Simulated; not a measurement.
# 1T-SiSe2 monolayer in a perpendicular field, part 2 of 2

Wanted: the out-of-plane response of the 1T-SiSe2 monolayer. A positive field points along +c.

Plane-wave DFT, PBE-D3(BJ), built-in PAW (set soft_1); PAW set soft_1.

So far. Step 2 (Relaxation): The lattice constant a goes from 3.510 to 3.474 Å.

## Step 3: Single point, field 0

A sawtooth potential applies the field, turning back in the middle of the vacuum. With the dipole correction the typed value is the field outside the slab. The induced dipole is small, so the SCF threshold is tight.

The cell differs from the one that the last finished run ended in (c 34.608 → 20.875 Å).

Input file input.yaml:

```yaml
crystal:
  lattice:
    - [3.4736339997, 0.0, 0.0]
    - [-1.7368169999, 3.0082552872, 0.0]
    - [0.0, 0.0, 20.8748544136]
  atoms:
    - { symbol: Se, position: [0.6666666667, 0.3333333333, 0.4311407314] }
    - { symbol: Si, position: [0.0, 0.0, 0.5] }
    - { symbol: Se, position: [0.3333333333, 0.6666666667, 0.5688592686] }
kpoints:
  mp_grid: { grid: [18, 18, 1] }
  band_path:
    path: [[0, 0, 0], [0.5, 0, 0], [0.33333333, 0.33333333, 0], [0, 0, 0]]
    npoints: 16
hamiltonian:
  xc: pbe
  dispersion: d3bj
  pseudopotentials: { kind: paw, paw: { folder: soft_1 } }
scf:
  occupations: { method: fermi_dirac, width: 0.02585 }
  convergence: { dr2_threshold: 1.0e-10 }
efield:
  axis: 3
  dipole_correction: true
  ramp_position: 0.97
  ramp_width: 0.06
  amplitude: 0
output:
  dos: { projected: true, e_range: [-6, 5] }
  write_potential: true
  write_density: true
  volumetric_format: npy
  elf: true
```

Run with:

```console
$ dft run input.yaml --threads 2 --pin off --max-ram 3072MiB --backend cpu --events-out ev --progress --plain --runs-dir out
```

Numbers of over 12 decimals in the logs are rounded to 6 here.

Output:

```text
[...]
Crystal: 3 atoms, lattice volume = 218.133 Å³
Basis set: ecut = 420 eV, 4263 PW (Γ)
Bands: 22, of which v1, the nominal top of the filled ones, is band 18 counted from 1 (17 counted from 0)
Symmetry: 6 space group operations
k-points: 37 of 324 (time reversal used)
[...]
SCF iter   1: F=—  HF=-11575.929175 eV  |F-HF|=—  |Δ(HF+E_count)|=         —  Δρ=1.70e-2  dr2=6.07e-1  ethr=1.66e-3  p=-0.000 e·Å  D=-1.98e-15 V/Å  ΔV_dip=0.00 eV  dr2_dipole=2.31e-10  V_vac-E_F(+/−)=6.14/6.14 eV  ⟨swp⟩=1.0  Hψ=6214  notcnv=0
efield: sawtooth ramp at fractional position 0.9700 (set: `efield.ramp_position`, or a place that a band, a saddle search or an elastic batch's reference lends), width 0.0600; the density the first Hamiltonian is built on has a dipole p = -0.000 e·Å; the dipole correction subtracts the counter field D = -1.98e-15 V/Å, which shifts the + side's vacuum level by +0.00 eV against the − side's; the planar-averaged density in the ramp window peaks in size at 4.0e-6 e/Å³
[...]
SCF iter   2: F=—  HF=-11575.806084 eV  |F-HF|=—  |Δ(HF+E_count)|=   1.23e-1  Δρ=7.60e-3  dr2=8.71e-2  ethr=1.66e-3  p=-0.000 e·Å  D=-9.80e-6 V/Å  ΔV_dip=0.00 eV  dr2_dipole=2.77e-10  V_vac-E_F(+/−)=5.30/5.30 eV  ⟨swp⟩=3.1  Hψ=1354  notcnv=0
[...]
SCF iter  11: F=-11575.798962 eV  HF=-11575.798962 eV  |F-HF|=1.09e-11  |Δ(HF+E_count)|=  3.27e-11  Δρ=1.58e-7  dr2=3.16e-11  ethr=1.00e-12  p=-0.000 e·Å  D=-9.24e-8 V/Å  ΔV_dip=0.00 eV  dr2_dipole=4.17e-14  V_vac-E_F(+/−)=5.32/5.32 eV  ⟨swp⟩=4.5  Hψ=2816  notcnv=0
SCF 1 converged in 11 iterations: F = -11575.798962 eV  dr2 = 3.16e-11
[...]
NSCF: frozen V_eff on 49 k-points
efield: sawtooth ramp at fractional position 0.9700 (kept from the solve that this one continues, or follows in the run), width 0.0600; the density the first Hamiltonian is built on has a dipole p = -0.000 e·Å; the dipole correction subtracts the counter field D = -9.24e-8 V/Å, which shifts the + side's vacuum level by +0.00 eV against the − side's; the planar-averaged density in the ramp window peaks in size at 4.0e-6 e/Å³
WARN: The output density's exchange-correlation potential varies sharply where the density is thin. Do not read a vacuum level from v_tot or v_xc, or from such a field of the output density. On a cell that repeats whose density bears no net charge and no dipole along the vacuum's axis use v_es (v_loc + v_h of the components); under efield.dipole_correction with no amplitude use v_es + v_field, which holds any externa [...]
SCF converged after 11 iterations
Free energy (F): -11575.798962 eV
[...]
Internal energy: -11575.798960 eV  (E = F + TS)
E sigma→0 (E₀):  -11575.798961 eV
Entropy (-TS):   -0.000003 eV (-0.001 meV/atom)
Fermi energy:    -1.391090 eV
Dipole field:    D = 0.000000 V/Å  (p = 0.000000 e·Å, saw-weighted, corrected)
Work function:   Φ+ = 5.3210 eV   Φ− = 5.3210 eV
Levels:          The Fermi level and band energies are counted from a zero that moves with the ramp; work functions are not
[...]
--- Band table (eV; the first three rows and the last of 37) ---
  k-point 0: bands = [... 14 lower, -2.1328, -2.1328, -1.9504, -1.9504, 0.7398, 1.9622, 2.7362, 2.7362]
  k-point 1: bands = [... 14 lower, -2.7017, -2.4257, -2.0627, -1.7577, 1.0315, 2.2240, 2.6421, 2.8143]
  k-point 2: bands = [... 14 lower, -3.1293, -2.8366, -2.6081, -1.6331, 1.3994, 2.2727, 3.0428, 3.1121]
  k-point 36: bands = [... 14 lower, -6.4998, -6.0854, -2.9595, -2.9595, 0.3622, 3.8315, 3.8315, 4.9098]
```

Run time: 15 s. Hardware: 2 threads of Arm Neoverse V1, shared host; peak memory 0.49 GiB.

The column dr2 measures how far the density is from self-consistency, as an energy; F and HF (Harris–Foulkes) agree once it is small.

Numbers from this step:

* dipole along the normal: 2.06e-7 e·Å
* gap along the path: 0.4455 eV
* smallest direct gap along the path: 1.105 eV
* ionisation energy, upper face: 5.554 eV
* electron affinity, upper face: 5.108 eV
* gap, the smaller of path and mesh: 0.4455 eV

Running mean over a fixed 2.8 Å (it still follows the layers) of the planar mean; the ramp of the sawtooth is left out. The electron's electrostatic potential energy less the Fermi level by z:

```csv
z (Å),electron's electrostatic potential energy less the Fermi level (eV)
3.0,5.32
3.5,5.32
4.0,5.32
4.5,5.32
5.0,5.32
5.5,5.31
6.0,5.27
6.5,5.10
7.0,4.38
7.5,3.01
8.0,1.48
8.5,-0.437
9.0,-2.61
9.5,-4.53
10.0,-5.43
10.5,-5.61
11.0,-5.30
11.5,-4.12
12.0,-2.07
12.5,0.0786
13.0,1.90
13.5,3.36
14.0,4.65
14.5,5.17
15.0,5.29
15.5,5.31
16.0,5.32
16.5,5.32
17.0,5.32
17.5,5.32
```

The density of states has structure finer than the step of the table below, so its rows give means over 0.25 eV, whole bins alone (the curve runs from -6 to 2.19 eV). Peaks (eV: height): -5.500: 3.03, -3.220: 3.48, -1.840: 3.09, -1.480: 7.45, -0.980: 5.89, 1.770: 3.03.

The density of states by energy, zero at the Fermi level of the run, which the smearing sets inside the gap; means over each step:

energy (eV), density of states (states/eV a cell) and a bar:
```
    -5.75       1.29 #########
    -5.50       1.98 #############
    -5.25       0.99 #######
    -5.00       0.97 ######
    -4.75       0.99 #######
    -4.50       1.13 #######
    -4.25       1.40 #########
    -4.00       1.39 #########
    -3.75       1.57 ##########
    -3.50       2.29 ###############
    -3.25       2.85 ###################
    -3.00       1.37 #########
    -2.75       1.02 #######
    -2.50       0.83 ######
    -2.25       0.98 ######
    -2.00       2.09 ##############
    -1.75       2.54 #################
    -1.50       4.54 ##############################
    -1.25       2.25 ###############
    -1.00       3.43 #######################
    -0.75       1.55 ##########
    -0.50       1.24 ########
    -0.25       0.38 ###
     0.00       0.00 
     0.25       0.18 #
     0.50       0.47 ###
     0.75       0.48 ###
     1.00       0.55 ####
     1.25       0.63 ####
     1.50       0.78 #####
     1.75       1.48 ##########
     2.00       1.06 #######
```

Projected DOS per atom over height of the atomic layer and energy from the Fermi level. Layers: Se Si Se from below.

Values in states/eV, 22 rows by 3 columns, each cell a mean:
```
0.31 0.42 0.31
0.32 0.43 0.32
0.17 0.25 0.17
0.13 0.21 0.13
0.11 0.18 0.11
0.02 0.03 0.02
0.20 0.02 0.20
0.60 0.06 0.60
1.46 0.10 1.46
1.70 0.17 1.70
1.23 0.21 1.23
0.71 0.21 0.71
0.30 0.22 0.30
0.40 0.32 0.40
0.92 0.65 0.92
0.70 0.54 0.70
0.49 0.44 0.49
0.45 0.40 0.45
0.35 0.30 0.35
0.32 0.28 0.32
0.56 0.58 0.56
0.37 0.41 0.37
```
Columns: height of the atomic layer (Å) from 9 to 11.9; rows upwards: energy from the Fermi level (eV) from -5.96 to 2.14.

Electronic bands along the path, in eV, zero at the Fermi level of the run, which the smearing sets inside the gap:

```csv
point,band 15,band 16,band 17,band 18,band 19,band 20,band 21,band 22
Γ,-0.74,-0.74,-0.56,-0.56,2.13,3.35,4.13,4.13
halfway,-2.90,-2.42,-1.49,-0.43,1.69,4.25,5.13,5.30
M,-3.20,-3.19,-1.52,-0.89,0.21,3.97,4.53,5.21
halfway,-4.46,-3.56,-1.68,-1.40,1.48,4.80,5.15,5.59
K,-5.11,-4.69,-1.57,-1.57,1.75,5.22,5.22,6.30
halfway,-4.09,-2.22,-1.74,-1.02,2.48,4.27,5.33,5.44
Γ,-0.74,-0.74,-0.56,-0.56,2.13,3.35,4.13,4.13
```

The electronic bands as a text plot (rows in eV, shown from -8.2 to 4.1 only):

```
    3.9 |++++++++        ++++++                           +++++++
    3.4 |++                                                    ++
    2.8 |   ++++                                       ++++++
    2.3 |+++    +                               +++++++      ++++
    1.8 |        +++                ++++++++++++
    1.3 |           ++            ++
    0.8 |             +++       ++
    0.3 |                +++++++
   -0.3 | **********                                         ***
   -0.8 |****       ***********                 ****** **********
   -1.3 |  ****    ********************** ******      ***    **
   -1.8 |**********               *************    **************
   -2.3 |    ** ****                           *******    **
   -2.8 |        ********                        **      ***
   -3.3 |      *    ****************            *      ***
   -3.9 |       *               **  **       ***    ***
   -4.4 |        ***              **  **  ***  *******
   -4.9 |           **              ***********    *
   -5.4 |             ***           ****  *********
   -5.9 |                ***********
   -6.4 |***********                                  ***********
   -6.9 |           **                             ***
   -7.5 |             ***                       ***
   -8.0 |                ***                 ***
         Γ                   M           K                      Γ
```

Valence density in the ca plane at fractional y = 0.000, with atoms of Si within 0.2 Å of it. It is the smooth field of the valence electrons, not physical close to the nuclei.

Values in e/Å³, 5 rows by 16 columns, each cell a mean:
```
0.00 0.00 0.00 0.00 0.00 0.00 0.04 0.18 0.30 0.31 0.13 0.02 0.00 0.00 0.00 0.00
0.00 0.00 0.00 0.00 0.00 0.01 0.10 0.32 0.29 0.31 0.28 0.06 0.00 0.00 0.00 0.00
0.00 0.00 0.00 0.00 0.00 0.01 0.15 0.42 0.23 0.28 0.39 0.09 0.01 0.00 0.00 0.00
0.00 0.00 0.00 0.00 0.00 0.01 0.08 0.27 0.32 0.33 0.23 0.05 0.00 0.00 0.00 0.00
0.00 0.00 0.00 0.00 0.00 0.00 0.03 0.16 0.26 0.28 0.11 0.02 0.00 0.00 0.00 0.00
```
Columns run along c (16.0 Å, from fractional 0.08 to 0.85 of the cell), rows up along a (3.5 Å). Atoms in or near the plane, at fractional coordinates: Si at (0.50, 0.00).

Electrostatic potential energy in the ca plane at fractional y = 0.000, with atoms of Si within 0.2 Å of it. With pseudopotentials it is smooth inside the atoms' cores, unlike the true potential.

Ten even steps from '0' (-24 eV) to '9' (4 eV), each cell a mean:
```
99999999999999999999861010168999999999999999
99999999999999999999874101578999999999999999
99999999999999999988777666777899999999999999
99999999999999999986667888766789999999999999
99999999999999999986567888765689999999999999
99999999999999999987677777777789999999999999
99999999999999999998876424678899999999999999
99999999999999999999872000378999999999999999
99999999999999999999860050168999999999999999
```
Columns run along c (16.0 Å, from fractional 0.08 to 0.85 of the cell; values clipped at the 3rd and 97th percentile), rows up along a (3.5 Å). Atoms in or near the plane, at fractional coordinates: Si at (0.50, 0.00).

ELF in the ca plane at fractional y = 0.000, with atoms of Si within 0.2 Å of it. It is the smooth field of the valence electrons, not physical close to the nuclei.

Ten even steps from '0' (0.00) to '9' (0.74), each cell a mean:
```
00000000000000000001256444652100000000000000
00000000000000000123578758874321000000000000
00000000000000013577888767888765210000000000
00000000000000125899987434789998520000000000
00000000000000136899987324789998521000000000
00000000000000024789988546889986410000000000
00000000000000001345689868986542100000000000
00000000000000000011368646863110000000000000
00000000000000000000255464542000000000000000
```
Columns run along c (16.0 Å, from fractional 0.08 to 0.85 of the cell), rows up along a (3.5 Å). Atoms in or near the plane, at fractional coordinates: Si at (0.50, 0.00).

The gap is 0.45 eV, with the valence edge 5.55 eV and the conduction edge 5.11 eV under the upper vacuum level.

## Step 4: Single point, field 0.1 V/Å

Changes to input.yaml since step 3:

```diff
@@ -24,7 +24,6 @@
   dipole_correction: true
-  ramp_position: 0.97
-  ramp_width: 0.06
-  amplitude: 0
+  ramp_position: 0.9473
+  ramp_width: 0.1054
+  amplitude: 0.1
 output:
-  dos: { projected: true, e_range: [-6, 5] }
   write_potential: true
@@ -32,2 +31 @@
   volumetric_format: npy
-  elf: true
```

Output:

```text
[...]
Crystal: 3 atoms, lattice volume = 218.133 Å³
Basis set: ecut = 420 eV, 4263 PW (Γ)
Bands: 22, of which v1, the nominal top of the filled ones, is band 18 counted from 1 (17 counted from 0)
Symmetry: 6 space group operations
k-points: 37 of 324 (time reversal used)
[...]
--- Band table (eV; the first three rows and the last of 37) ---
  k-point 0: bands = [... 14 lower, -2.1335, -2.1335, -1.9506, -1.9506, 0.7387, 1.9615, 2.7357, 2.7357]
  k-point 1: bands = [... 14 lower, -2.7022, -2.4262, -2.0631, -1.7581, 1.0303, 2.2231, 2.6391, 2.8138]
  k-point 2: bands = [... 14 lower, -3.1298, -2.8371, -2.6085, -1.6335, 1.3985, 2.2692, 3.0423, 3.0998]
  k-point 36: bands = [... 14 lower, -6.4985, -6.0859, -2.9663, -2.9536, 0.3617, 3.8235, 3.8381, 4.9090]
[key lines of the parts left out:]
SCF converged after 11 iterations
Free energy (F): -11575.800436 eV
Fermi energy:    -1.391571 eV
Dipole field:    D = 0.024451 V/Å  (p = 0.029476 e·Å, saw-weighted, corrected)
```

Wall time 16 s (2 threads); peak memory 0.47 GiB; 31 s of CPU time.

The dipole is 0.0295 e·Å, and the gap 0.445 eV.

## Step 5: Single point, field -0.1 V/Å

Changes to input.yaml since step 4:

```diff
@@ -26,3 +26,3 @@
   ramp_width: 0.1054
-  amplitude: 0.1
+  amplitude: -0.1
 output:
```

Output:

```text
[...]
Crystal: 3 atoms, lattice volume = 218.133 Å³
Basis set: ecut = 420 eV, 4263 PW (Γ)
Bands: 22, of which v1, the nominal top of the filled ones, is band 18 counted from 1 (17 counted from 0)
Symmetry: 6 space group operations
k-points: 37 of 324 (time reversal used)
[...]
--- Band table (eV; the first three rows and the last of 37) ---
  k-point 0: bands = [... 14 lower, -2.1335, -2.1335, -1.9506, -1.9506, 0.7387, 1.9615, 2.7357, 2.7357]
  k-point 1: bands = [... 14 lower, -2.7022, -2.4262, -2.0631, -1.7581, 1.0303, 2.2231, 2.6391, 2.8138]
  k-point 2: bands = [... 14 lower, -3.1298, -2.8371, -2.6085, -1.6335, 1.3985, 2.2692, 3.0423, 3.0998]
  k-point 36: bands = [... 14 lower, -6.4985, -6.0859, -2.9663, -2.9536, 0.3617, 3.8235, 3.8381, 4.9090]
[key lines of the parts left out:]
SCF converged after 11 iterations
Free energy (F): -11575.800436 eV
Fermi energy:    -1.391571 eV
Dipole field:    D = -0.024451 V/Å  (p = -0.029476 e·Å, saw-weighted, corrected)
```

Run time: 17 s. Hardware: 2 threads; peak memory 0.47 GiB.

The dipole is -0.0295 e·Å, and the gap 0.445 eV.

## Step 6: Response, atoms held

This step: plane-wave DFT, PBE-D3(BJ), built-in PAW (set soft_1); response to a field along the normal, atoms held; PAW set soft_1.

The dipoles give the slope, and the difference of two potentials shows where the field is screened.

Numbers from this step:

```yaml
equivalent_conductor_thickness_p_eps_0ae: 5.104 Å
distance_between_the_outer_atoms: 2.875 Å
```

Table of dipole of the cell by applied field:

```csv
applied field (V/Å),dipole of the cell (e·Å)
-0.1000,-0.0295
0.0000,2.1e-7
0.1000,0.0295
```

Local field over the applied field, running mean. From the potentials at -0.1 and 0.1 V/Å; running mean over 2.5 Å. Local field over applied field against z:

```csv
z (Å),local field over applied field
4.06,0.999
4.49,0.999
4.93,0.996
5.36,0.990
5.80,0.975
6.23,0.940
6.67,0.871
7.10,0.756
7.54,0.612
7.97,0.455
8.41,0.300
8.84,0.173
9.28,0.103
9.71,0.0722
10.15,0.0507
10.73,0.0507
11.16,0.0722
11.60,0.103
12.03,0.173
12.47,0.300
12.90,0.455
13.34,0.612
13.77,0.756
14.21,0.871
14.64,0.940
15.08,0.975
15.51,0.990
15.95,0.996
16.38,0.999
16.82,0.999
```

Electrons, planar mean, per unit field. Table of induced electron density by z:

```csv
z (Å),induced electron density (e/Å³ per V/Å)
4.06,2.0e-6
4.35,4.1e-6
4.78,1.1e-5
5.07,2.3e-5
5.51,6.1e-5
5.80,1.2e-4
6.09,2.2e-4
6.52,5.2e-4
6.81,8.9e-4
7.10,0.00149
7.54,0.00278
7.83,0.00350
8.26,0.00279
8.55,0.00143
8.84,0.0011
9.28,8.4e-4
9.57,8.0e-6
9.86,-0.00143
10.29,-9.0e-4
10.58,9.0e-4
11.02,0.00143
11.31,-8.0e-6
11.60,-8.4e-4
12.03,-0.0011
12.32,-0.00143
12.61,-0.00279
13.05,-0.00350
13.34,-0.00278
13.77,-0.00149
14.06,-8.9e-4
14.35,-5.2e-4
14.79,-2.2e-4
15.08,-1.2e-4
15.37,-6.1e-5
15.80,-2.3e-5
16.09,-1.1e-5
16.53,-4.1e-6
16.82,-2.0e-6
```

The smaller of the gaps on the path and on the k-mesh, counted as 0 under 0.03 eV. The gap stays at 0.446 eV for applied field from -0.1 to 0.1 V/Å.

By hand: between -0.1 and 0.1 V/Å the dipole changes by 0.05895 e·Å, a slope of 0.2948 e·Å²/V. A perfect conductor of thickness t has p = ε₀AEt, so t = 180.95 × 0.2948 / 10.450 = 5.10 Å (e/ε₀ = 180.95 V·Å, A in Å²).

The induced dipole is that of a conductor 5.10 Å thick.

## Step 7: Results

- gap without field: 0.446 eV
- ionisation energy, upper face: 5.55 eV
- electron affinity, upper face: 5.11 eV
- equivalent conductor thickness, atoms held: 5.10 Å

In words: The induced dipole equals that of a perfect conductor 5.10 Å thick, while the outer atoms lie 2.87 Å apart; an out-of-plane ε follows only once a thickness t is chosen, by 1 − 1/ε = 5.10 Å / t. The gap stays within 0.01 eV of 0.45 eV over the fields run, up to 0.1 V/Å in size. Semilocal functionals give gaps that are too small, and excitons are not included. Spin-orbit coupling is left out.

[Logs are printed without paths, hosts, clocks, repeated set-up lines and the standing remarks that a program may print on its own settings, such as how far it seeks lower states.]

[Hosts, paths, dates, database ids (printed as entryN), source tags and the programs' standing remarks are cut or masked in the printed files.]

[Maps of the electrostatic potential energy from the program leave out the sawtooth potential of an applied field or a dipole correction, so their vacuum need not be flat; planar profiles and work functions include it.]

[The density of states shown here was stored with 400 of the rows of the run's finer table, so its peaks can read low, often by over a quarter, or be missed, and its means over a window can be off by a tenth or more.]
